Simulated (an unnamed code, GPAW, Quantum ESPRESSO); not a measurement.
# Photoemission of the MXene Zr3N2 with OH ends, part 9 of 9

What would XPS and angle-resolved spectra of the MXene Zr3N2 with OH ends look like?

unnamed code, Quantum ESPRESSO 7.5 and GPAW 26.7.0; DFT, PBE, plane-wave PAW, default files, scalar-relativistic (the session's first sound run).

So far, work function, upper face (eV): step 2 (relaxing the atoms, PBE) 2.34; step 3 (layer-resolved bands, DOS and potential, PBE) 2.34; step 5 (Quantum ESPRESSO: planar potential) 2.35; step 8 (the same cell in GPAW, PBE, GPAW) 2.36.

### Step 9. GPAW with atomic orbitals (continued)

Level of this step: DFT, PBE, PAW datasets of GPAW, numerical atomic orbitals (LCAO), scalar-relativistic (GPAW).

Peaks of A(k,E) at the labelled points: for each region the eleven nearest the zero at most, each over 6 % of that point's highest, less those above the energy where the solved bands run out; weight and spread sum the levels within three half widths or 0.3 eV, so near peaks share levels. Peaks of the spectral function, the first 40 of 71 rows:

| point | weight on | E (eV) | A (1/eV) | weight near the peak | rms spread of levels (eV) |
| --- | --- | --- | --- | --- | --- |
| K | total | -6.86 | 5.541 | 5 | 0.169 |
| K | total | -6.58 | 6.505 | 5 | 0.169 |
| K | total | -5.28 | 8.174 | 5 | 0.09 |
| K | total | 0.3 | 6.214 | 3 | 0.039 |
| K | total | 0.86 | 2.797 | 1 | 0 |
| K | total | 1.5 | 4.505 | 2 | 0.001 |
| K | top | -6.88 | 2.47 | 1.806 | 0.15 |
| K | top | -6.62 | 2.162 | 1.806 | 0.15 |
| K | top | -5.3 | 1.012 | 0.612 | 0.094 |
| K | top | 0.3 | 1.409 | 0.668 | 0.04 |
| K | top | 0.88 | 0.979 | 0.376 | 0 |
| K | top | 1.5 | 1.625 | 0.731 | 0.001 |
| K | middle | -6.5 | 2.613 | 1.389 | 0.083 |
| K | middle | -5.28 | 6.151 | 3.776 | 0.089 |
| K | middle | 0.3 | 3.396 | 1.663 | 0.038 |
| K | middle | 0.86 | 0.84 | 0.247 | 0 |
| K | middle | 1.5 | 1.255 | 0.538 | 0.001 |
| Γ | total | -6.9 | 2.54 | 1 | 0 |
| Γ | total | -6.26 | 5.849 | 4 | 0.113 |
| Γ | total | -6.1 | 5.838 | 4 | 0.113 |
| Γ | total | -4.9 | 5.896 | 3 | 0.056 |
| Γ | total | -3.9 | 4.441 | 2 | 0.004 |
| Γ | total | -0.42 | 6.669 | 5 | 0.176 |
| Γ | total | -0.1 | 5.539 | 5 | 0.176 |
| Γ | total | 0.78 | 5.444 | 3 | 0.092 |
| Γ | total | 1.58 | 2.955 | 3 | 0.185 |
| Γ | total | 1.96 | 4.668 | 3 | 0.185 |
| Γ | top | -6.9 | 0.467 | 0.151 | 0 |
| Γ | top | -6.08 | 2.309 | 1.509 | 0.112 |
| Γ | top | -4.9 | 1.295 | 0.65 | 0.056 |
| Γ | top | -3.92 | 0.714 | 0.312 | 0.004 |
| Γ | top | -0.42 | 1.562 | 1.545 | 0.177 |
| Γ | top | -0.1 | 2.241 | 1.545 | 0.177 |
| Γ | top | 0.78 | 1.831 | 0.962 | 0.085 |
| Γ | top | 1.58 | 0.659 | 0.635 | 0.185 |
| Γ | top | 1.96 | 1.003 | 0.635 | 0.185 |
| Γ | middle | -6.92 | 1.609 | 0.698 | 0 |
| Γ | middle | -6.28 | 1.824 | 0.982 | 0.101 |
| Γ | middle | -4.9 | 3.307 | 1.7 | 0.056 |
| Γ | middle | -3.9 | 3.014 | 1.376 | 0.004 |

The planar mean, electrostatic potential oscillates, so the rows of the table below give means over windows of 1 Å about each position, cut where the curve ends. Its maxima inside the range that stand out by 2 % of the span (Å: eV): 7.6: -0.550, 8.6: -6.57, 10.4: -8.95, 11.2: -6.81, 13.0: -6.81, 13.8: -8.95, 15.7: -6.57, 16.7: -0.550. Its minima: 7.3: -1.38, 8.3: -10.1, 9.6: -23.4, 10.8: -12.8, 12.1: -22.9, 13.4: -12.8, 14.7: -23.4, 16.0: -10.1, 17.0: -1.38.

From the Fermi level. The planar mean, electrostatic potential by z; means over each step:

| z (Å) | planar mean, electrostatic potential (eV) |
| --- | --- |
| 0 | 1.26 |
| 1 | 1.26 |
| 2 | 1.26 |
| 3 | 1.26 |
| 4 | 1.26 |
| 5 | 1.24 |
| 6 | 1.02 |
| 7 | -0.461 |
| 8 | -5.55 |
| 9 | -12.8 |
| 10 | -15.7 |
| 11 | -9.68 |
| 12 | -18.3 |
| 13 | -10.0 |
| 14 | -12.8 |
| 15 | -17.0 |
| 16 | -7.09 |
| 17 | -0.813 |
| 18 | 0.829 |
| 19 | 1.22 |
| 20 | 1.26 |
| 21 | 1.26 |
| 22 | 1.26 |
| 23 | 1.26 |
| 24 | 1.26 |

The DOS has structure finer than the step of the table below, so its rows give means over 1 eV, whole bins alone (the curve runs from -23.6 to 1.65 eV). Peaks (eV: height): -22.1: 13.6, -15.2: 5.73, -10.1: 10.9, -7.0: 5.74, -6.2: 10.5, -5.2: 12.2, 0.3: 4.58.

Table of DOS by E, zero at the Fermi level; means over each step:

E (eV), DOS (states/eV/cell) and a bar:
```
      -23        0.0 
      -22        4.0 ###############
      -21        0.0 
      -20        0.0 
      -19        0.0 
      -18        0.0 
      -17        0.0 
      -16        1.1 ####
      -15        2.9 ###########
      -14        0.0 
      -13        0.0 
      -12        0.0 
      -11        0.0 
      -10        4.0 ###############
       -9        0.0 
       -8        0.3 #
       -7        4.1 ################
       -6        6.6 #########################
       -5        7.9 ##############################
       -4        1.1 ####
       -3        0.5 ##
       -2        0.9 ###
       -1        1.4 #####
        0        3.1 ############
        1        3.4 #############
```

Levels are drawn here with a half width of 0.15 eV, so heights of A(k,E) don't compare between steps with other widths.

### Step 10. One cell, several programs

Same cell, functional and SCF mesh; potentials, basis and cutoffs are each program's own. Levels count from each run's own zero. The LCAO run uses a double-zeta polarised basis, which isn't converged: its levels can miss those of plane waves by tenths of an eV or more, filled ones included.

| quantity | unnamed code | QE | GPAW | GPAW LCAO |
| --- | --- | --- | --- | --- |
| work function, upper face (eV) | 2.34 | 2.35 | 2.36 | 1.26 |
| level at K (eV) | 0.32 | 0.32 | 0.31 | 0.32 |
| level at K (eV) | 0.38 | 0.37 | 0.37 | 0.32 |
| level at K (eV) | 0.95 | 0.95 | 0.94 | 0.87 |
| level at K (eV) | 1.52 | 1.52 | 1.52 | 1.49 |
| level at Γ (eV) | -0.44 | -0.43 | -0.44 | -0.41 |
| level at Γ (eV) | -0.30 | -0.30 | -0.30 | -0.41 |
| level at Γ (eV) | -0.17 | -0.17 | -0.17 | -0.10 |
| level at Γ (eV) | -0.16 | -0.15 | -0.16 | -0.10 |
| level at M (eV) | -4.07 | -4.07 | -4.06 | -4.13 |
| level at M (eV) | -3.10 | -3.10 | -3.10 | -3.21 |
| level at M (eV) | -0.62 | -0.62 | -0.62 | -0.67 |
| level at M (eV) | 1.84 | 1.84 | - | 1.81 |

### Step 11. Results

* work function: 2.34 eV
* Zr 4d centre of the filled part above −10 eV, from the plotted curve, layer 3: -3.96 eV
* Zr 4d centre of the filled part above −10 eV, from the plotted curve, middle: -3.82 eV

What this shows: The Fermi level of the MXene Zr3N2 with OH ends lies 2.34 eV below the vacuum. So low a value comes from the O–H bonds, whose positive ends point into the vacuum and pull the vacuum level down. A full set of core levels wasn't obtained in this session. At 21.2 eV the valence spectrum has its highest listed peaks within 10.8 eV at 0.5 eV (Zr 4d), 5.2 eV (N 2p), 6.0 eV (O 2p) and 9.9 eV (O 2p). At 1486.7 eV the valence spectrum has its highest listed peaks within 13 eV at 0.5 eV (Zr 4d), 1.5 eV (Zr 4d), 5.2 eV (Zr 4d), 6.1 eV (Zr 4d) and 9.9 eV (mixed, Zr 4d leading), and the deeper Zr 4p line at 27.9 eV is higher still (without the spin–orbit splitting that a measurement shows). The shell named is the one with most of the intensity, cross sections included, not always the one with most states there. The plane-wave programs agree on the work function, upper face to 0.02 eV. Over the 12 levels in this table, those of QE differ from the unnamed code's by 0.001 eV on average and 0.005 eV at most, matching each to the nearest level within 0.3 eV. Over the 11 levels in this table, those of GPAW differ from the unnamed code's by 0.003 eV on average and 0.008 eV at most, matching each to the nearest level within 0.3 eV; 1 of 12 found no partner that near. Over the 12 levels in this table, those of GPAW LCAO differ from the unnamed code's by 0.055 eV on average and 0.110 eV at most, matching each to the nearest level within 0.3 eV. Small or evenly spaced maxima in the DOS and spectra can be ripples of the k-mesh.

Wall times in the study that this comes from, which may hold more runs than are used here (Zr3H2N2O2, 9 atoms), on shared hosts:

| program | run | level | k-mesh | cutoff | hardware | wall time |
| --- | --- | --- | --- | --- | --- | --- |
| unnamed code | SCF, states at listed k-points, fields at the nuclei and DOS | PBE | 12×12×1 | 420 eV | 8 threads of Arm Neoverse V1 | 6.2 s |

Each time is that of one step. Some steps read the files of earlier runs, which need not all be listed here.

[Logs are printed without paths, hosts, clocks, repeated set-up lines and the standing remarks that a program may print on its own settings, such as how far it seeks lower states.]

[Hosts, paths, dates, database ids (printed as entryN), source tags and the programs' standing remarks are cut or masked in the printed files.]

[Maps of the electrostatic potential energy from the unnamed code leave out the sawtooth potential of an applied field or a dipole correction, so their vacuum need not be flat; work functions include it.]
